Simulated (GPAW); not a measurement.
## Energy mapping worked by hand: 1 ML Fe on Ir(001), 3 substrate layers

Can a spin model with one coupling foretell the energy of a further order of 1 ML Fe on Ir(001), 3 substrate layers?

Method: PBE; plane waves with GPAW's PAW setups, scalar-relativistic, in GPAW 26.7.0.

### Step 1. The structure

The cell holds 4 atoms: 3 Ir and 1 Fe. Cell: a = 2.709 Å, b = 2.709 Å, c = 19.611 Å, α = 90.0°, β = 90.0°, γ = 90.0°. pseudomorphic film on the substrate's lattice, hard-sphere layer spacings, unrelaxed, 14 A of vacuum. Vacuum lies along c.

### Step 2. The parallel order

All energies count from this run.

Input file order1.py:

```python
import json
import numpy as np
from ase import Atoms
from ase.parallel import paropen, parprint
from gpaw import GPAW

atoms = Atoms(['Ir', 'Ir', 'Ir', 'Fe'],
    cell=[[2.709068, 0.0, 0.0],
         [0.0, 2.709068, 0.0],
         [0.0, 0.0, 19.6106]],
    scaled_positions=[[0.0, 0.0, 0.35695],
         [0.5, 0.5, 0.454632],
         [0.0, 0.0, 0.552314],
         [0.5, 0.5, 0.64305]],
    pbc=True,
    magmoms=[0.0, 0.0, 0.0, 2.8])
atoms.calc = GPAW(mode={'name': 'pw', 'ecut': 500},
    xc='PBE',
    kpts={'size': (12, 12, 1), 'gamma': True},
    occupations={'name': 'fermi-dirac', 'width': 0.05},
    convergence={'density': 1e-05, 'energy': 1e-05},
    maxiter=250,
    symmetry={'tolerance': 1e-4},
    txt='order1.txt')
e = atoms.get_potential_energy(force_consistent=True)
res = {'free_energy': e, 'energy_sigma0': atoms.get_potential_energy(), 'fermi_energy': atoms.calc.get_fermi_level()}
res['moments'] = atoms.get_magnetic_moments().tolist()
res['total'] = atoms.get_magnetic_moment()
parprint('site moments (muB):', np.round(res['moments'], 3))
parprint(f"total moment: {res['total']:.3f} muB")
parprint(f'free energy: {e:.6f} eV')
atoms.calc.write('order1.gpw')
with paropen('results.json', 'w') as f:
    json.dump(res, f)
```

The run is started by

```sh
> OMP_NUM_THREADS=1 mpirun -n 4 gpaw python order1.py > order1.log
```

Numbers of over 12 decimals in the logs are rounded to 6 here.

What it wrote:

```text
site moments (muB): [ 0.101 -0.09   0.083  2.831]
total moment: 3.047 muB
free energy: -34.706930 eV

--- order1.txt ---
Input parameters:
  mode=PW(ecut=500),
  convergence={'density': 1e-05, 'energy': 1e-05},
  kpts=MonkhorstPack(size=(12, 12, 1), gamma=True),
  maxiter=250,
  occupations=Occupations(name='fermi-dirac', width=0.05),
  symmetry=Symmetry(tolerance=0.0001),
  xc=XC(name='PBE')

[...]
|         21 |        -0.046 |     1.000 |         0.876 |     1.000 |
[...]
|         31 |         3.153 |     0.000 |         3.691 |     0.000 |
|         32 |         3.189 |     0.000 |         3.964 |     0.000 |
|         33 |         3.754 |     0.000 |         3.981 |     0.000 |
|        ... |               |           |               |           |
|         37 |        10.174 |     0.000 |        10.268 |     0.000 |

No gap
No difference between direct/indirect transitions

[key lines of the parts left out:]
Free energy:     -34.706930
Converged in 25 steps
dipole moment: (-19.628988, -19.628988, 0.087058)  # |e|*Ang
Fermi level: 2.169
```

Elapsed: 77 s, on 4 MPI ranks of Arm Neoverse V1, shared host; peak memory 0.96 GiB.

Spin moment in the augmentation sphere by atom:

| atom | spin moment in the augmentation sphere (μB) |
| --- | --- |
| Ir1 | 0.10 |
| Ir2 | -0.09 |
| Ir3 | 0.08 |
| Fe4 | 2.83 |

This step gave:

- magnetization: 3.047 μB
- final state: ferromagnetic

After 25 cycles the largest moment stands at 2.83 μB.

### Step 3. The orders used for the fit

The other orders were run with the same settings, on meshes that hold the same points. Free energies (smearing 0.05 eV, its entropy term included) are divided by the number of Fe atoms; q is in fractions of the reciprocal vectors of the first run's cell.

| order | atoms | mesh | free energy (eV) | eV per Fe | largest moment (μB) |
| --- | --- | --- | --- | --- | --- |
| F + | 4 | 12×12×1 | -34.7069 | -34.7069 | 2.83 |
| AF q=(0,1/2,0) +- | 8 | 12×6×1 | -69.4543 | -34.7272 | 2.77 |

### Step 4. Counting neighbours

With E = −Σ J e_i·e_j over ordered pairs of unit vectors, turning a neighbour from parallel to opposed costs 2J a Fe atom. So an order lies 2 Σ n J over the parallel one, n being the opposed neighbours in each shell.

| shell | distance (Å) | neighbours | opposed in AF q=(0,1/2,0) +- | opposed in AF q=(1/2,1/2,0) +- |
| --- | --- | --- | --- | --- |
| J1 | 2.71 | 4 | 2 | 4 |
| J2 | 3.83 | 4 | 4 | 0 |

Only J1 is kept.

### Step 5. Solving

```
2 × 2 × J1 = -20.23 meV    (AF q=(0,1/2,0) +-)
J1 = -5.06 meV
```

### Step 6. The test

The couplings now give the orders that were left out:

```
2 × 4 × (-5.06) = -40.48 meV    (AF q=(1/2,1/2,0) +-)
```

The runs themselves:

| order | atoms | mesh | free energy (eV) | eV per Fe | largest moment (μB) | over the parallel order (meV) | foretold (meV) |
| --- | --- | --- | --- | --- | --- | --- | --- |
| AF q=(1/2,1/2,0) +- | 8 | 6×12×1 | -69.4412 | -34.7206 | 2.83 | -13.67 | -40.48 |

### Step 7. One more shell

The miss asks for the next shell, which takes one more order into the fit and leaves none for a test.

```
2 × 2 × J1 + 2 × 4 × J2 = -20.23 meV    (AF q=(0,1/2,0) +-)
2 × 4 × J1 = -13.67 meV    (AF q=(1/2,1/2,0) +-)
J1 = -1.71 meV
J2 = -1.67 meV
```

### Step 8. Outcome

| Item | Value |
| --- | --- |
| J1 (Fe–Fe at 2.71 Å) | -5.06 meV |
| largest miss on the orders left out | 27 meV |
| J1 with 2 shells | -1.71 meV |
| J2 with 2 shells | -1.67 meV |

What this shows: The model misses the order left out by 27 meV, 133 % of the span of the orders, so it fails: these couplings alone don't describe the crystal. With the next shell added the couplings are J1 = -1.71 and J2 = -1.67 meV, untested. The first dropped shell that the test feels is J2 at 3.83 Å. The site moments spread by 2.4 % over the orders. In a metal couplings reach far, and the mesh was not tested. The couplings are effective ones: further shells with opposed neighbours are folded into them or show in the miss. No mean-field temperature is given: it needs a model that holds, an unfrustrated order and couplings in all three dimensions.

[Logs and program files are shortened in this print: banners, set-up blocks, solver, clock and traceback lines can be left out without a mark of their own.]

[Logs are printed without paths, hosts, clocks, repeated set-up lines and the standing remarks that a program may print on its own settings, such as how far it seeks lower states.]

[Hosts, paths, dates, database ids (printed as entryN), source tags and the programs' standing remarks are cut or masked in the printed files.]

[Where a cell is said to come from a database of computed structures, the database is the Materials Project.]
